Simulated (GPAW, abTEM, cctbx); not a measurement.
## Ta2N: the scripts behind a bonding study

Short scripts, each with its output. The structure was built from the CdI2 structure type, with a starting volume within about 10 % of a database entry's, and then relaxed; it need not be the stable form.

### 1. Relax the structure

```text
cell
1.0
     3.020822327    0.000000000    0.000000000
    -1.510411164    2.616108876    0.000000000
     0.000000000    0.000000000    4.912554951
N Ta
1 2
Direct
0.000000000 0.000000000 0.000000000
0.333333333 0.666666667 0.250000000
0.666666667 0.333333333 0.750000000
```

```python
from ase.constraints import FixSymmetry
from ase.filters import FrechetCellFilter
from ase.io import read, write
from ase.optimize import BFGS
from ase.parallel import parprint
from gpaw import GPAW, PW, FermiDirac

atoms = read("start.vasp")
atoms.set_constraint(FixSymmetry(atoms))
atoms.calc = GPAW(mode=PW(900), xc="PBE", kpts={"size": (5, 5, 3), "gamma": True},
                 occupations=FermiDirac(0.05), maxiter=120, symmetry={"tolerance": 1e-5}, txt="relax.txt")
BFGS(FrechetCellFilter(atoms), maxstep=0.15).run(fmax=0.03, steps=40)
parprint("cell  %.4f %.4f %.4f  %.2f %.2f %.2f" % tuple(atoms.cell.cellpar()))
parprint("volume %.3f A^3, largest force %.3f eV/A, largest stress %.2f GPa" % (atoms.get_volume(), abs(atoms.get_forces()).max(), 160.218 * abs(atoms.get_stress()).max()))
atoms.set_constraint()
write("relaxed.vasp", atoms, direct=True)
```

```console
$ OMP_NUM_THREADS=1 mpirun -n 4 gpaw python run.py > gpaw.log
```

```text
      Step        Energy          fmax
BFGS:    0      -30.427774        1.581031
BFGS:    1      -30.513450        0.904173
BFGS:    2      -30.549203        0.217185
BFGS:    3      -30.551817        0.166241
BFGS:    4      -30.553794        0.148662
BFGS:    5      -30.554611        0.141642
BFGS:    6      -30.555208        0.111265
BFGS:    7      -30.555893        0.080514
BFGS:    8      -30.562217        0.053375
BFGS:    9      -30.561647        0.108797
BFGS:   10      -30.562448        0.011734
cell  3.1220 3.1220 4.8561  90.00 90.00 120.00
volume 40.991 A^3, largest force 0.003 eV/A, largest stress 0.14 GPa
```

Time: 46 s on 4 cores of Arm Neoverse V1 (shared host), peak memory 0.88 GiB.

### 2. Build the all-electron density and subtract free atoms

```text
cell
1.0
     3.122019650    0.000000000    0.000000000
    -1.561009830    2.703748330    0.000000000
     0.000000000    0.000000000    4.856106700
Ta N
2 1
Direct
0.333333330 0.666666670 0.249215940
0.666666670 0.333333330 0.750784060
0.000000000 0.000000000 0.000000000
```

```python
import numpy as np
from ase.io import read
from ase.units import Bohr
from gpaw import GPAW, PW, FermiDirac
from gpaw.calculator import GPAW as OldGPAW
from gpaw.mpi import serial_comm, world
from scipy.special import erfc
from scipy.spatial import cKDTree

atoms = read("cell.vasp")
atoms.calc = GPAW(mode=PW(550), xc="PBE", kpts={"size": (7, 7, 4), "gamma": True},
                 occupations=FermiDirac(0.05), maxiter=120, symmetry={"tolerance": 1e-5}, txt="scf.txt")
atoms.get_potential_energy()
rho = atoms.calc.get_all_electron_density(gridrefinement=2)
moments = atoms.get_magnetic_moments() if atoms.calc.get_number_of_spins() == 2 else np.zeros(len(atoms))
total = atoms.get_magnetic_moment() if moments.any() else 0.0
if world.rank == 0:
    free = OldGPAW(mode=PW(550), xc="PBE", txt=None, communicator=serial_comm)
    neutral = atoms.copy()
    neutral.set_initial_magnetic_moments(None)
    free.initialize(neutral)
    free.set_positions(neutral)
    drho = rho - free.get_all_electron_density(gridrefinement=2)
    # GPAW starts from confined atoms: exchange their smooth part for that of the datasets' free atoms
    h = np.stack(np.meshgrid(*[np.fft.fftfreq(n, 1 / n) for n in drho.shape], indexing="ij"), -1)
    gabs = np.linalg.norm(h @ atoms.cell.reciprocal(), axis=-1)
    tails = np.fft.fftn(free.get_pseudo_density(gridrefinement=2))
    g, form, v0 = np.linspace(0, gabs.max(), 1500), {}, 0
    for e in set(atoms.symbols):
        idx = atoms.symbols.search(e)
        d = free.setups[idx[0]].data
        r, w = d.rgd.r_g * Bohr, d.rgd.r_g**2 * d.rgd.dr_g
        j0 = np.sinc(2 * g[:, None] * r)
        smooth = sum(f * p**2 for f, p in zip(d.f_j, d.phit_jg)) + np.sqrt(4 * np.pi) * d.nct_g
        full = sum(f * p**2 for f, p in zip(d.f_j, d.phi_jg)) + np.sqrt(4 * np.pi) * d.nc_g
        phase = sum(np.exp(-2j * np.pi * h @ s) for s in atoms.get_scaled_positions()[idx])
        tails -= np.interp(gabs, g, j0 @ (smooth * w)) * phase * drho.size / atoms.get_volume()
        form[e] = j0 @ (full * w)
        v0 += 2 * np.pi / 3 * 14.3996 * (full * w * r**2).sum() * len(idx)  # V A^3
    tails *= 0.5 * erfc((gabs - 1.8) / 0.25)  # the tails differ at long wavelengths alone
    drho += np.fft.ifftn(tails).real  # crystal minus superposed spherical free atoms
    np.save("drho.npy", drho)
    dv = atoms.get_volume() / drho.size
    print("grid", drho.shape, " electrons %.3f" % (rho.sum() * dv), " moved by bonding %.3f e" % (abs(drho).sum() * dv / 2))
    pts = np.indices(drho.shape).reshape(3, -1).T / drho.shape @ atoms.cell
    shifts = (np.indices((3, 3, 3)).reshape(3, -1).T - 1) @ atoms.cell
    images = (atoms.positions[None] + shifts[:, None]).reshape(-1, 3)
    dist, idx = cKDTree(images).query(pts, k=4)
    out = drho.ravel()[dist[:, 0] > 0.5]
    print("deformation density beyond 0.5 A of the nuclei: max %.3f, min %.3f e/A^3" % (out.max(), out.min()))
    tie = dist < dist[:, :1] + 1e-4
    q = -np.bincount((idx % len(atoms))[tie], (drho.ravel()[:, None] / tie.sum(1, keepdims=True) * tie)[tie], len(atoms)) * dv
    print("atom        x       y       z   Voronoi charge  moment")
    for a, s, c, m in zip(atoms, atoms.get_scaled_positions(), q, moments):
        print("%-2s%-3d %7.4f %7.4f %7.4f %10.3f %10.2f" % (a.symbol, a.index + 1, *s, c, m))
    np.savez("free.npz", g=g, **form)
    print("mean inner potential of superposed free atoms %.3f V" % (v0 / atoms.get_volume()))
    print("total magnetic moment %.3f muB" % total)
```

```console
$ OMP_NUM_THREADS=1 mpirun -n 4 gpaw python run.py > gpaw.log
```

```text
grid (36, 36, 54)  electrons 153.000  moved by bonding 0.765 e
deformation density beyond 0.5 A of the nuclei: max 0.130, min -0.073 e/A^3
atom        x       y       z   Voronoi charge  moment
Ta1    0.3333  0.6667  0.2492      0.182       0.00
Ta2    0.6667  0.3333  0.7508      0.182       0.00
N 3    0.0000  0.0000  0.0000     -0.364       0.00
mean inner potential of superposed free atoms 32.137 V
total magnetic moment 0.000 muB
```

Time: 9.4 s.

### 3. Fourier-transform the difference

```python
from cctbx import adptbx, crystal, miller, xray
from cctbx.eltbx import tiny_pse
import numpy as np

cs = crystal.symmetry(unit_cell=(3.122, 3.122, 4.8561, 90, 90, 120), space_group_symbol='Hall: -P 3 2"')  # P-3m1
atoms = [  # label, site, U (iso, or U11 U22 U33 U12 U13 U23 in A^2), occupancy
    ("Ta1", (1/3, 2/3, 0.24922), 0.0000, 1),
    ("N1", (0, 0, 0), 0.0000, 1),
]
xs = xray.structure(crystal_symmetry=cs)
for label, site, u, occ in atoms:
    u = adptbx.u_cif_as_u_star(cs.unit_cell(), u) if isinstance(u, tuple) else u
    xs.add_scatterer(xray.scatterer(label, site=site, u=u, occupancy=occ))
xs.scattering_type_registry(table="wk1995")
drho = np.load("drho.npy")
T = np.array([[1, 0, 0], [0, 1, 0], [0, 0, 1]])  # conventional axes in terms of the primitive ones
dF = np.fft.ifftn(drho) * 40.99115  # electrons a conventional cell, indexed by primitive hkl
ms = miller.build_set(cs, anomalous_flag=False, d_min=0.9).sort("resolution")
iam = ms.structure_factors_from_scatterers(xs, algorithm="direct").f_calc()
p1 = xs.expand_to_p1()
z = np.array([tiny_pse.table(sc.scattering_type).atomic_number() for sc in p1.scatterers()])
x = np.array(p1.sites_frac())
free = np.load("free.npz")
print("static structure factors of the conventional cell: F in electrons, V (Mott-Bethe) in volts")
print("   h  k  l      d  |F| table  |F| free   |F| DFT   change   |V| free  |V| DFT  change %")
for h, d, table in list(zip(ms.indices(), ms.d_spacings().data(), iam.data()))[:16]:
    df = dF[tuple(np.rint(np.linalg.solve(T, h)).astype(int))]
    phase = np.exp(2j * np.pi * x @ h)
    f = sum(np.interp(1 / d, free["g"], free[sc.scattering_type]) * p for sc, p in zip(p1.scatterers(), phase))
    fz = (z * phase).sum()
    c = 14.3996 * d * d / (np.pi * cs.unit_cell().volume())
    v0, v1 = abs(fz - f) * c, abs(fz - f - df) * c
    print("%4d%3d%3d %7.4f %9.3f %9.3f %9.3f %8.3f %9.3f %8.3f %8s" % (h + (d, abs(table), abs(f), abs(f + df), abs(f + df) - abs(f), v0, v1, "%.1f" % (100 * (v1 / v0 - 1)) if v0 > 0.02 else "-")))
```

```console
$ python run.py
```

```text
static structure factors of the conventional cell: F in electrons, V (Mott-Bethe) in volts
   h  k  l      d  |F| table  |F| free   |F| DFT   change   |V| free  |V| DFT  change %
   0  0  1  4.8561     6.812     6.782     6.803    0.021     2.462    2.406     -2.3
   1  0  0  2.7037    57.905    57.880    57.617   -0.263     6.638    6.853      3.2
   0  0  2  2.4280   118.007   117.878   117.357   -0.520    13.920   14.263      2.5
   1  0  1  2.3623   101.302   101.177   100.736   -0.441    11.618   11.893      2.4
   1  0 -1  2.3623   109.458   109.305   109.318    0.013    14.836   14.827     -0.1
   1  0  2  1.8065    58.918    58.793    58.773   -0.020     7.285    7.293      0.1
   1  0 -2  1.8065    60.832    60.704    60.906    0.202     7.493    7.419     -1.0
   0  0  3  1.6187     1.532     1.537     1.517   -0.020     0.972    0.978      0.6
   1  1  0  1.5610   109.996   109.779   109.901    0.122    11.776   11.743     -0.3
   1  1  1  1.4861     3.380     3.382     3.357   -0.025     1.070    1.076      0.6
   1  0  3  1.3888    91.617    91.483    91.533    0.050     9.278    9.267     -0.1
   1  0 -3  1.3888    84.776    84.635    84.734    0.098     7.272    7.251     -0.3
   2  0  0  1.3519    47.710    47.632    47.723    0.090     3.754    3.735     -0.5
   1  1  2  1.3131    96.734    96.598    96.706    0.108     8.173    8.152     -0.3
   2  0 -1  1.3023    83.370    83.254    83.344    0.089     6.930    6.913     -0.2
   2  0  1  1.3023    87.883    87.781    87.806    0.024     8.591    8.587     -0.1
```

Time: 0.32 s on 1 core of Arm Neoverse V1 (shared host), peak memory 0.07 GiB.

### 4. Propagate a plane wave with and without the bonding term

```python
import abtem
import numpy as np
from ase.build import make_supercell
from ase.io import read

abtem.config.set({"dask.lazy": False, "fft": "fftw", "diagnostics.progress_bar": False})
M = [[0, 0, -1], [1, 2, 0], [1, 0, 0]]  # rows: x, y and beam direction in the primitive cell's axes
unit = make_supercell(read("cell.vasp"), M)
unit.set_cell(list(unit.cell.lengths()) + [90, 90, 90], scale_atoms=True)
unit.positions[:, 2] += 0.7805  # keeps atomic planes off the slice boundaries
unit.wrap()
slab = unit * (2, 2, 192)
print(slab.get_chemical_formula(), "| box %.2f x %.2f x %.2f A" % tuple(slab.cell.lengths()))

# change of the potential by bonding, from the DFT deformation density (Poisson's equation term by term)
drho = np.load("drho.npy")
prim = read("cell.vasp")
h = np.stack(np.meshgrid(*[np.fft.fftfreq(n, 1 / n) for n in drho.shape], indexing="ij"), -1).reshape(-1, 3).astype(int)
g2 = ((h @ prim.cell.reciprocal()) ** 2).sum(1)
keep = (g2 > 0) & (g2 < 2.5**2)
shape = (139, 155, 20)
vg = np.zeros(shape, complex)
hm = h[keep] @ np.array(M).T
move = np.exp(-2j * np.pi * hm[:, 2] * (0.7805 / unit.cell[2, 2] - 0.5 / shape[2]))  # the same shift, sampled at mid-points
vg[tuple(hm.T % np.array(shape)[:, None])] = -14.3996 / np.pi * (np.fft.fftn(drho).ravel() / drho.size)[keep] / g2[keep] * move
dV = np.fft.ifftn(vg).real * vg.size
dV = dV.reshape(139, 155, 2, 10).mean(3) * unit.cell[2, 2] / 2  # V A, projected in each slice
dV = np.tile(dV.transpose(2, 0, 1), (192, 2, 2))


def build(atoms):
    p = abtem.Potential(atoms, gpts=(278, 310), slice_thickness=[slab.cell[2, 2] / 384] * 384,
                        parametrization="lobato", projection="infinite", exit_planes=32).build()
    p.array[:] += BONDING * dV
    return p


sigmas = {'Ta': 0.068, 'N': 0.098}  # r.m.s. displacement along each axis, A
u = np.array([sigmas[s] for s in slab.symbols])[:, None]
rng = np.random.default_rng(615)


def potentials():
    for _ in range(3):  # frozen phonons, one configuration at a time
        atoms = slab.copy()
        atoms.positions += u * rng.standard_normal((len(atoms), 3))
        atoms.wrap()
        yield build(atoms)


for label, BONDING in (("IAM", 0.0), ("DFT", 1.0)):
    print("=====", label)
    rng = np.random.default_rng(615)  # the same displacements for both
    potential = build(slab)
    print("grid", potential.gpts, "slices", potential.num_slices)
    thickness = potential.exit_thicknesses
    wave = abtem.PlaneWave(energy=100000)
    dp = np.mean([wave.multislice(p).diffraction_patterns(max_angle="valid").array for p in potentials()], axis=0)
    hkl = [(0, 0, 0), (0, 0, 1), (0, 1, 0), (0, 0, 2), (0, 1, 1), (0, 1, -1), (0, 1, 2)]
    nx, ny = dp.shape[-2:]
    print("intensity of each beam, fraction of the incident wave")
    print("  t (A)" + "".join("%9s" % " ".join(map(str, h)) for h in hkl) + "  diffuse    total")
    grid = np.zeros((nx, ny), bool)
    grid[nx // 2 % 2::2, ny // 2 % 2::2] = True
    for t, a in list(zip(thickness, dp))[1:]:
        idx = [np.rint(np.array(M) @ np.linalg.solve([[1, 0, 0], [0, 1, 0], [0, 0, 1]], h)).astype(int) for h in hkl]
        print("%7.1f" % t + "".join("%9.5f" % a[nx // 2 + i[0] * 2, ny // 2 + i[1] * 2] for i in idx) + "%9.4f%9.4f" % (a[~grid].sum(), a.sum()))
```

```console
$ python run.py
```

```text
N1536Ta3072 | box 9.71 x 10.81 x 599.43 A
===== IAM
grid (278, 310) slices 384
intensity of each beam, fraction of the incident wave
  t (A)    0 0 0    0 0 1    0 1 0    0 0 2    0 1 1   0 1 -1    0 1 2  diffuse    total
   50.0  0.66427  0.01192  0.00058  0.00281  0.02348  0.00240  0.00334   0.1013   0.9846
   99.9  0.42710  0.04028  0.00193  0.00057  0.03632  0.00314  0.00179   0.1900   0.9676
  149.9  0.27053  0.05963  0.00447  0.00699  0.02211  0.01500  0.00129   0.2693   0.9505
  199.8  0.17726  0.06234  0.01346  0.01276  0.00569  0.02137  0.00237   0.3139   0.9383
  249.8  0.11843  0.05881  0.02392  0.01489  0.01048  0.01458  0.00140   0.3436   0.9282
  299.7  0.08194  0.05248  0.01726  0.01224  0.02115  0.01727  0.00381   0.3755   0.9165
  349.7  0.08521  0.04329  0.00659  0.01003  0.02300  0.03055  0.00427   0.3965   0.9049
  399.6  0.11666  0.03255  0.00502  0.01130  0.01514  0.02801  0.00063   0.4100   0.8950
  449.6  0.14836  0.02237  0.00701  0.01258  0.00408  0.01025  0.00079   0.4259   0.8836
  499.5  0.16573  0.01359  0.00602  0.00859  0.00065  0.00244  0.00125   0.4449   0.8711
  549.5  0.16589  0.00714  0.00306  0.00262  0.00210  0.00649  0.00049   0.4622   0.8579
  599.4  0.15392  0.00222  0.00019  0.00038  0.00240  0.00698  0.00078   0.4773   0.8443
===== DFT
grid (278, 310) slices 384
intensity of each beam, fraction of the incident wave
  t (A)    0 0 0    0 0 1    0 1 0    0 0 2    0 1 1   0 1 -1    0 1 2  diffuse    total
   50.0  0.66301  0.01123  0.00062  0.00338  0.02223  0.00257  0.00286   0.1020   0.9845
   99.9  0.43323  0.03664  0.00105  0.00010  0.03392  0.00180  0.00122   0.1951   0.9666
  149.9  0.29146  0.05198  0.00259  0.00503  0.02072  0.01153  0.00096   0.2784   0.9485
  199.8  0.21264  0.05209  0.00965  0.01093  0.00476  0.01819  0.00184   0.3238   0.9356
  249.8  0.16046  0.04905  0.01945  0.01356  0.00814  0.01211  0.00096   0.3509   0.9252
  299.7  0.11866  0.04539  0.01568  0.01111  0.01828  0.01238  0.00318   0.3791   0.9132
  349.7  0.11081  0.03909  0.00667  0.00772  0.02114  0.02469  0.00414   0.4001   0.9011
  399.6  0.13084  0.03124  0.00360  0.00820  0.01474  0.02700  0.00079   0.4130   0.8907
  449.6  0.15314  0.02261  0.00552  0.01100  0.00459  0.01227  0.00047   0.4268   0.8793
  499.5  0.16329  0.01406  0.00583  0.00911  0.00041  0.00192  0.00121   0.4451   0.8665
  549.5  0.16115  0.00760  0.00376  0.00372  0.00152  0.00431  0.00055   0.4623   0.8532
  599.4  0.14935  0.00260  0.00063  0.00035  0.00190  0.00672  0.00070   0.4782   0.8394
```

Time: 91 s.

### 5. Get the inner potential from a slab

```python
import numpy as np
from ase.io import read
from ase.units import Bohr
from gpaw import GPAW, PW, FermiDirac
from gpaw.calculator import GPAW as OldGPAW
from gpaw.mpi import serial_comm, world
from scipy.special import erfc
from ase.build import make_supercell

M = [[1, 1, 0], [-1, 1, 0], [0, 0, 1]]  # rows: x, y and surface normal in the primitive cell's axes
unit = make_supercell(read("cell.vasp"), M)
unit.set_cell(list(unit.cell.lengths()) + [90, 90, 90], scale_atoms=True)
unit.positions[:, 2] -= 2.4300
unit.wrap()
atoms = unit * (1, 1, 2)
thickness = atoms.cell[2, 2]
atoms.center(vacuum=6, axis=2)
atoms.pbc = (True, True, False)
atoms.calc = GPAW(mode=PW(550), xc="PBE", kpts={"size": (6, 3, 1), "gamma": True},
                 occupations=FermiDirac(0.05), maxiter=120, symmetry={"tolerance": 1e-5}, poissonsolver={"dipolelayer": "xy"}, txt="slab.txt")
atoms.get_potential_energy()
rho = atoms.calc.get_all_electron_density(gridrefinement=2)
v = atoms.calc.get_electrostatic_potential().mean(axis=(0, 1))
ef = atoms.calc.get_fermi_level()
if world.rank == 0:
    free = OldGPAW(mode=PW(550), xc="PBE", txt=None, communicator=serial_comm)
    neutral = atoms.copy()
    neutral.set_initial_magnetic_moments(None)
    free.initialize(neutral)
    free.set_positions(neutral)
    drho = rho - free.get_all_electron_density(gridrefinement=2)
    # GPAW starts from confined atoms: exchange their smooth part for that of the datasets' free atoms
    h = np.stack(np.meshgrid(*[np.fft.fftfreq(n, 1 / n) for n in drho.shape], indexing="ij"), -1)
    gabs = np.linalg.norm(h @ atoms.cell.reciprocal(), axis=-1)
    tails = np.fft.fftn(free.get_pseudo_density(gridrefinement=2))
    g, form, v0 = np.linspace(0, gabs.max(), 1500), {}, 0
    for e in set(atoms.symbols):
        idx = atoms.symbols.search(e)
        d = free.setups[idx[0]].data
        r, w = d.rgd.r_g * Bohr, d.rgd.r_g**2 * d.rgd.dr_g
        j0 = np.sinc(2 * g[:, None] * r)
        smooth = sum(f * p**2 for f, p in zip(d.f_j, d.phit_jg)) + np.sqrt(4 * np.pi) * d.nct_g
        full = sum(f * p**2 for f, p in zip(d.f_j, d.phi_jg)) + np.sqrt(4 * np.pi) * d.nc_g
        phase = sum(np.exp(-2j * np.pi * h @ s) for s in atoms.get_scaled_positions()[idx])
        tails -= np.interp(gabs, g, j0 @ (smooth * w)) * phase * drho.size / atoms.get_volume()
        form[e] = j0 @ (full * w)
        v0 += 2 * np.pi / 3 * 14.3996 * (full * w * r**2).sum() * len(idx)  # V A^3
    tails *= 0.5 * erfc((gabs - 1.8) / 0.25)  # the tails differ at long wavelengths alone
    drho += np.fft.ifftn(tails).real  # crystal minus superposed spherical free atoms
    n = drho.mean(axis=(0, 1))
    dz = atoms.cell[2, 2] / len(n)
    dV = 180.951 * np.cumsum(np.cumsum(n)) * dz**2  # V; d2V/dz2 = e n / eps0, zero in the vacuum below
    step = dV[-1]
    print(atoms.get_chemical_formula(), "| slab of %.3f A, cell height %.2f A" % (thickness, atoms.cell[2, 2]))
    print("vacuum step across the slab %.3f V" % step)
    print("Fermi level below the vacuum: %.2f eV (bottom), %.2f eV (top)" % (v[3] - ef, v[-4] - ef))
    inside = np.arange(len(n)) * dz
    ramp = np.clip((inside - atoms.cell[2, 2] / 2) / thickness + 0.5, 0, 1) * step
    print("change of the mean inner potential by bonding %.3f V" % ((dV - ramp).sum() * dz / thickness))
    np.save("profile.npy", np.c_[inside, n, dV])
```

```console
$ OMP_NUM_THREADS=1 mpirun -n 4 gpaw python run.py > gpaw.log
```

```text
N4Ta8 | slab of 9.712 A, cell height 19.28 A
vacuum step across the slab 0.000 V
Fermi level below the vacuum: 4.90 eV (bottom), 4.90 eV (top)
change of the mean inner potential by bonding -2.280 V
```

Time: 67 s.

[Outputs are excerpts: Python notices, other lines and further rows are left out; steps that failed or that the build refused (PBEsol, TPSS) are not shown.]

[Logs are printed without paths, hosts, clocks, repeated set-up lines and the standing remarks that a program may print on its own settings, such as how far it seeks lower states.]
